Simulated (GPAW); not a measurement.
# Quasiparticle gap of HfTe2 (2H monolayer) in GPAW, part 2 of 2

Aim: the G0W0 gap of HfTe2 (2H monolayer) on LDA, step by step.

GPAW 26.7.0; LDA and many-body steps on it, plane waves. Known limits of the many-body steps: not at the basis limit; model gap, bands may invert with spin-orbit coupling; no spin-orbit coupling.

So far. Step 4 (Bands along the symmetry lines): The gap is 0.153 eV, −0.003 eV from the run before at this level. Step 5 (Empty states on the mesh, 9×9×1 mesh, 318 bands): On this mesh the gap is 0.156 eV.

**6. Screening and self-energy, 9×9×1 mesh, 143 bands, screening to 48 eV**

G0W0 replaces the xc potential by the self-energy, built once from these orbitals. Only a window of levels is corrected, while the sums run over the empty bands that the input names.

This step: G0W0 on LDA, plane waves, PAW.

run.py reads:

```python
import json
import numpy as np
from gpaw.mpi import world
from gpaw.response.g0w0 import G0W0

gw = G0W0('full.gpw',
    filename='gw',
    kpts=[0, 9],
    bands=(10, 14),
    ecut=48,
    nbands=143,
    truncation='2D',
    integrate_gamma='sphere',
    q0_correction=True,
    frequencies={'type': 'nonlinear', 'domega0': 0.15, 'omega2': 15.0},
    eta=0.1,
    nblocksmax=True)
gw.calculate()
res = {mode: {k: v for k, v in r.items() if k != 'sigma_eskwn'}
       for mode, r in gw.all_results.items()}

if world.rank == 0:
    with open('result.json', 'w') as f:
        json.dump(res, f, default=lambda x: x.tolist())
```

The run is started by

```
mpirun -n 4 gpaw python run.py
```

Numbers of over 12 decimals in the logs are rounded to 6 here.

The program printed:

```text
Using integrator: PointIntegrator
NonLinearFrequencyDescriptor(from 0.000 to 108.481 eV, 182 points)
Nonperiodic BCs:  [False False  True]
Using integrator: PointIntegrator
NonLinearFrequencyDescriptor(from 0.000 to 108.481 eV, 182 points)
Nonperiodic BCs:  [False False  True]
Applying analytical 2D correction to W:
    Evaluating Gamma point contribution to W on a 17x17x1 grid
  ___  _ _ _
 |   || | | |
 | | || | | |
 |__ ||_____|
 |___|

BZ k-points: Symmetries present (total): 12

  [... matrices ...]
81 k-points: 9 x 9 x 1 Monkhorst-Pack grid
12 k-points in the irreducible part of the Brillouin zone
       k-points in crystal coordinates                weights
   0:     0.00000000    0.00000000    0.00000000          1/81
   1:     0.11111111    0.00000000    0.00000000          6/81
   2:     0.22222222   -0.11111111    0.00000000          6/81
   3:     0.22222222    0.00000000    0.00000000          6/81
   4:     0.33333333   -0.11111111    0.00000000         12/81
   5:     0.33333333    0.00000000    0.00000000          6/81
   6:     0.33333333    0.33333333    0.00000000          2/81
   7:     0.44444444   -0.22222222    0.00000000          6/81
   8:     0.44444444   -0.11111111    0.00000000         12/81
   9:     0.44444444    0.00000000    0.00000000          6/81
          ...
  11:     0.44444444    0.44444444    0.00000000          6/81

Distributing spins, k-points and bands (1 x 2 x 4) over 1 process
Number of blocks: 4

Quasi particle states:
k-points (IBZ indices): [0, 9]
Band range: (10, 14)
  [... matrices ...]
Computational parameters:
Plane wave cut-off: 48 eV
Number of bands: 143
Coulomb cutoff: 2D
Broadening: 0.1 eV

fxc modes: GW
Kernel: RPA
Using full-frequency real axis integration
Summing all q:

Calculating screened Coulomb potential
2D Coulomb truncation
NonLinearFrequencyDescriptor(from 0.000 to 108.481 eV, 182 points)
Removing empty qpoint cache files...

Calculating chi0 body with:
    Ground state adapter containing:
    Number of spins: 1
    Number of kpoints: 81
    Number of irreducible kpoints: 12
    Number of completely occupied states: 12
    Number of partially occupied states: 12
    Occupied states memory: 5.4931640625 M / cpu

    Linear response parametrization:
    q_c: [0.0, 0.0, 0.0]
    Number of frequency points: 182
    Planewave cutoff: 48.0
    Number of bands: 143
    Number of planewaves: 149
    Broadening (eta): 0.1
    comm.size: 4
    kncomm.size: 1
    blockcomm.size: 4

    Memory estimate of potentially large arrays:
        chi0_wGG: 15.413597 M / cpu
Integrating chi0 body.

Symmetries of q_c:
    Direct symmetries (Uq -> q): 12
    Indirect symmetries (TUq -> q): 12
In total 24 allowed symmetries.

  [... matrices ...]
12 groups of equivalent kpoints. 85.185185% reduction.

Integral kind: spectral function
Integrating chi0 head and wings.

Symmetries of q_c:
    Direct symmetries (Uq -> q): 12
    Indirect symmetries (TUq -> q): 12
In total 24 allowed symmetries.

  [... matrices ...]
12 groups of equivalent kpoints. 85.185185% reduction.

Integral kind: spectral function wings

Calculating chi0 body with:
    Ground state adapter containing:
    Number of spins: 1
    Number of kpoints: 81
    Number of irreducible kpoints: 12
    Number of completely occupied states: 12
    Number of partially occupied states: 12
[... the further q-points ...]

Results:
f:      Occupation numbers
eps:     KS-eigenvalues [eV]
vxc:     KS vxc [eV]
exx:     Exact exchange [eV]
sigma:   Self-energies [eV]
dsigma:  Self-energy derivatives
Z:       Renormalization factors
qp:      QP-energies [eV]

k-point 0 (0): (0.000, 0.000, 0.000)                GW
band       f     eps     vxc     exx   sigma  dsigma       Z      qp
                                                                   GW
  10   1.000  -0.207 -16.022 -16.805   1.203  -0.506   0.664   0.072
  11   1.000  -0.207 -16.022 -16.805   1.203  -0.506   0.664   0.072
  12   0.000   1.073 -14.415  -9.268  -3.919  -0.700   0.588   1.796
  13   0.000   3.271 -16.175 -11.579  -3.200  -0.570   0.637   4.160

k-point 1 (9): (0.444, 0.000, 0.000)                GW
band       f     eps     vxc     exx   sigma  dsigma       Z      qp
                                                                   GW
  10   1.000  -0.933 -14.276 -16.063   1.826  -0.569   0.638  -0.909
  11   1.000  -0.597 -14.739 -15.877   1.325  -0.504   0.665  -0.472
  12   0.000  -0.051 -13.224  -9.248  -3.025  -0.545   0.647   0.564
  13   0.000   3.063 -17.844 -11.492  -4.711  -0.695   0.590   4.032
```

Wall time 2.9 min (4 MPI ranks of Arm Neoverse V1, shared host); peak memory 2.1 GiB; 11 min of CPU time.

Numbers from this step:

```
G0W0 gap on the points computed              : 0.4922 eV
least direct G0W0 gap on the computed points : 1.036 eV
Z at the valence top                         : 0.6639
Z at the conduction bottom                   : 0.6472
starting gap on the mesh                     : 0.1559 eV
k of the valence top                         : 0, 0, 0
k of the conduction bottom                   : 0.4444, 0, 0
```

The gap on the mesh goes from 0.16 eV to 0.49 eV, a correction of +0.34 eV.

Limits: finite bands, cutoff and mesh; model gap, bands may invert with spin-orbit coupling; no spin-orbit coupling. v1 is the top filled band, c1 the lowest empty one. Levels before and after the correction, in eV, zero at the valence-band top of each column:

```
           conduction bottom  valence top
Kohn-Sham               0.16         0.00
     G0W0               0.49         0.00
```

```
                    level  energy (eV)
Kohn-Sham         Γ v2-v1        0.000
Kohn-Sham            Γ c1        1.281
Kohn-Sham            Γ c2        3.478
Kohn-Sham  (0.444 0 0) v2       -0.726
Kohn-Sham  (0.444 0 0) v1       -0.390
Kohn-Sham  (0.444 0 0) c1        0.156
Kohn-Sham  (0.444 0 0) c2        3.270
     G0W0         Γ v2-v1        0.000
     G0W0            Γ c1        1.725
     G0W0            Γ c2        4.088
     G0W0  (0.444 0 0) v2       -0.980
     G0W0  (0.444 0 0) v1       -0.544
     G0W0  (0.444 0 0) c1        0.492
     G0W0  (0.444 0 0) c2        3.960
```

**7. Where the time went**

Times are wall times on 4 MPI ranks of Arm Neoverse V1, shared host, good to a factor of about two.

```
                          step     time  share  memory (GiB)
                    relaxation     41 s    9 %          0.97
                  ground state    7.5 s    2 %          0.75
bands along the symmetry lines     12 s    3 %          0.84
      empty states on the mesh  3.5 min   47 %           6.3
     screening and self-energy  2.9 min   39 %           2.1
```

**8. Summary of results**

```json
{
 "LDA gap": "0.15 eV, indirect",
 "G0W0 gap on the mesh": "0.49 eV",
 "GW settings": "9×9×1 mesh, 143 bands, screening to 48 eV, full frequency, Hilbert transform",
 "known limits": "not at the basis limit; model gap, bands may invert with spin-orbit coupling; no spin-orbit coupling"
}
```

What this shows: G0W0 moves the gap on the mesh from 0.16 eV to 0.49 eV (+0.34 eV), with Z of 0.66 and 0.65 at the edges. Only 2 of the mesh's irreducible points were corrected, so a valley elsewhere could overtake. Bands and cutoff are finite, so the gap is not at the basis limit. The miss can reach some tenths of an eV and take either sign; the mesh is an error of its own. These stock PAW sets were not made for GW; the filled d or f shell of Hf and Te lies in the frozen core, which bears on start and correction. In the G0W0 run levels were corrected at 2 k points alone, so a gap called «on the mesh» is the least over those, and an edge elsewhere would be missed. With atoms this heavy and so narrow a gap, spin-orbit coupling can invert the bands. These scalar-relativistic gaps are then model values, not to be set against experiment, and a spin-orbit change taken from DFT can't simply be added.

[Paths, hosts, dates, memory and timing lines, banners, echoed tables and standing remarks are left out of the program output.]

[Logs are printed without paths, hosts, clocks, repeated set-up lines and the standing remarks that a program may print on its own settings, such as how far it seeks lower states.]

[Runs of the session that timed out or met a known fault of the program may be left out.]

[Hosts, paths, dates, database ids (printed as entryN), source tags and the programs' standing remarks are cut or masked in the printed files.]
